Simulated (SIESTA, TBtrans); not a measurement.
# Green-function transport: 9 atomic layers of ZnSe(001), Se-terminated, between Fe(100) leads (relaxed at zero bias, lead layers held), part 4 of 4

Which level of theory is enough for the transmission of 9 atomic layers of ZnSe(001), Se-terminated, between Fe(100) leads (relaxed at zero bias, lead layers held)? The current runs along the third cell vector; the first and last atoms are layers of the leads.

SIESTA 5.4.2 and TBtrans 5.4.2; PBE, numerical atomic orbitals (DZP), PseudoDojo norm-conserving files converted to PSML; other levels are named step by step (the session's first sound run).

So far, conductance (G₀): step 5 (T(E) at 0 V, case PBE, DZP, periodic) 0.0102.

## (7) Transmission at zero bias, case basis SZP

This step: PBE, numerical atomic orbitals (SZP), PseudoDojo norm-conserving files converted to PSML; Hamiltonian of the periodic cell between leads' self-energies (TBtrans 5.4.2).

File TBT.fdf:

```
TS.Voltage 0 eV
TBT.HS DEV.TSHS
%block TBT.k
  12 0 0 0.0
  0 12 0 0.0
  0 0 1 0.0
%endblock TBT.k
%block TBT.Contour.line
  from -1.02 eV to 1.02 eV
  delta 0.04 eV
  method mid-rule
%endblock TBT.Contour.line
TBT.T.Bulk true
TBT.DOS.Gf true
TBT.T.Eig 0
TBT.Elecs.Eta 0.0001 eV
%include DEV.fdf
```

The run is started by

```
OMP_NUM_THREADS=1 mpirun -n 4 tbtrans TBT.fdf > szp.tbt0.out
```

Output:

```text
[set-up: chosen lines alone; mixer, timer, moment and ruler lines and repeats of a warning are left out throughout]
                           *  WELCOME TO TBtrans  *
reinit: Reading from file TBT.fdf
reinit: System Label: DEV
tbt: Number of transport k-points = 74
tbt: Electronic temperature (reference)             =  300.0000 K
tbt: No applied bias
tbt:           >> Electrodes <<
tbt: >> Left
tbt:   Chemical shift                               =    0.000000 eV
tbt:   Electronic temperature                       =  300.000000 K
[...]
Right principal cell is perfect!
Region (19): [A]-device
  [ 13 -- 31 ]
  [ 1 -- 12 ]
  [ 13 -- 18 ]
  [ 32 -- 43 ]
  [ 25 -- 31 ]
Region (4): [TRI] device region
tbt: [memory] sum of electrode and sparse: 12.826 MB
tbt: Estimated file size of DEV.TBT_UP.nc: 8.172 MB
[...]
Currents (ensure entire Fermi function window):
Left -> Right, V [V] / I [A]:  0.00000     V /  0.00000     A
Left -> Right, V [V] / P [W]:  0.00000     V /  0.00000     W
[...]
tbt: Estimated file size of DEV.TBT_DN.nc: 8.172 MB
[...]
Currents (ensure entire Fermi function window):
Left -> Right, V [V] / I [A]:  0.00000     V /  0.00000     A
Left -> Right, V [V] / P [W]:  0.00000     V /  0.00000     W
```

The job ended after 17 min (4 MPI ranks of Intel Xeon Platinum 8259CL at 2.50GHz (Skylake/Cascade Lake), shared host; peak memory 0.29 GiB).

This step gave:

```
transmission of spin up   : 0.001889
transmission of spin down : 0.001046
open channels, spin up    : 4.435
open channels, spin down  : 1.374
conductance               : 0.001403 G₀
conductance per area      : 6.79e11 S/m²
```

Each spin. Transmission against energy, zero at the Fermi level:

```
energy (eV)       up     down
     -1.000   0.0135   6.4e-4
     -0.960   0.0198   7.1e-4
     -0.920  0.00587  0.00110
     -0.880  0.00464  0.00221
     -0.800  0.00398   0.0302
     -0.720  0.00283  0.00550
     -0.640  0.00268  0.00101
     -0.600  0.00311   7.6e-4
     -0.520  0.00517   6.6e-4
     -0.440  0.00419   6.4e-4
     -0.360  0.00176  0.00124
     -0.320  0.00169  0.00461
     -0.280  0.00335  0.00175
     -0.240  0.00223   4.1e-4
     -0.160  0.00223   7.0e-4
     -0.120  0.00204   1.7e-4
     -0.040  0.00181   1.6e-4
      0.000  0.00189  0.00105
      0.040  0.00220   3.0e-4
      0.120  0.00268  0.00250
      0.160  0.00200  0.00532
      0.240  0.00210   6.9e-4
      0.320  0.00231  0.00100
      0.360  0.00245   9.4e-4
      0.440  0.00295   1.5e-4
      0.520  0.00330   1.0e-3
      0.600  0.00383   4.0e-4
      0.640  0.00419   3.9e-4
      0.720  0.00509  0.00691
      0.800  0.00633   7.2e-4
      0.880  0.00806   9.4e-4
      0.920  0.00916  0.00112
      1.000   0.0120  0.00352
```

The conductance is 0.00140 G0, 0.14 times that of the case PBE, DZP, periodic. Per area that is a resistance of 1.47 Ω µm².

## (8) The ladder of levels

This step: transmission of one junction over levels of basis, functional and code, with cost (SIESTA post-processed).

The levels are set side by side. They share one geometry, unless a row names other leads, so they differ by the settings that each row names.

Times from shared hosts. Ladder, by row:

```
             level  program  T at E_F, sum over listed spins  conductance (G0)  r.m.s. of T(E) from the first row  core-minutes, all zero-bias steps
PBE, DZP, periodic  TBtrans                          0.02016           0.01021                                  0                              557.7
         basis SZP  TBtrans                         0.002935          0.001403                            0.04883                                196
```

1e-10 stands for smaller values and for energies where a level's lead has no channel. Table of transmission by energy, zero at the Fermi level:

```
energy (eV)  PBE, DZP, periodic  basis SZP
     -1.000              0.0464     0.0142
     -0.920              0.0145    0.00698
     -0.880              0.0319    0.00686
     -0.800              0.0326     0.0342
     -0.760              0.0627     0.0162
     -0.720              0.0623    0.00833
     -0.640              0.0169    0.00369
     -0.600              0.0160    0.00387
     -0.520              0.0191    0.00583
     -0.440              0.0136    0.00484
     -0.360              0.0142    0.00299
     -0.320              0.0144    0.00630
     -0.240              0.0202    0.00264
     -0.160              0.0262    0.00293
     -0.120              0.0182    0.00222
     -0.040              0.0184    0.00197
      0.000              0.0202    0.00294
      0.040              0.0213    0.00249
      0.120              0.0299    0.00518
      0.160              0.0351    0.00732
      0.240              0.0491    0.00279
      0.320              0.0505    0.00331
      0.360              0.0531    0.00339
      0.440              0.0678    0.00311
      0.520              0.0803    0.00430
      0.600              0.0939    0.00423
      0.640               0.125    0.00458
      0.720              0.0790     0.0120
      0.800              0.0688    0.00705
      0.880              0.0769    0.00900
      0.920              0.0826     0.0103
      1.000               0.130     0.0155
```

## (9) Results

| Item | Value |
| --- | --- |
| conductance, PBE, DZP, periodic | 0.0102 G₀ |
| conductance, basis SZP | 0.00140 G₀ |
| largest force component left on a free atom in the relaxation shown, at its settings | 0.0726 eV/Å |

What this shows: The conductance is 0.0102 G0 by PBE, DZP, periodic and spans 0.00140 (basis SZP) to 0.0102 G0 (PBE, DZP, periodic) over the 2 levels of the ladder counted here; side tests aren't counted. So the choice decides the result. In the case PBE, DZP, periodic the junction passes 0.35 % of what the lead's channels allow. Its spin polarisation (up − down)/(up + down) at the Fermi level is 94 %, and it runs from 73 to 95 % within 0.08 eV. Among rungs that give a conductance the cost spans 196 to 558 core-minutes on shared hosts, where costs within about 30 % count as alike and the number of cycles enters too; no other level comes within 10 % of the conductance by PBE, DZP, periodic. In the case basis SZP T(E), summed over spins, doesn't run one way near the Fermi level; it lies from 0.0020 to 0.0061 within 0.08 eV. The transverse mesh and the energy step were not refined, so the conductance is not shown to be converged. The barrier is strained to the lead's lattice, with one termination and registry; semilocal functionals give it too small a gap. Of the session's 8 records, 1 is not shown: repeated electrode runs and relaxations, cycles of the same form as earlier ones, some side tests of settings, or summaries that rest on unsound runs.

[Logs are printed without paths, hosts, clocks, repeated set-up lines and the standing remarks that a program may print on its own settings, such as how far it seeks lower states.]

[Hosts, paths, dates, database ids (printed as entryN), source tags and the programs' standing remarks are cut or masked in the printed files.]

[The hand estimate by Mott's formula is printed only where it lies within 25 % of the full integral.]
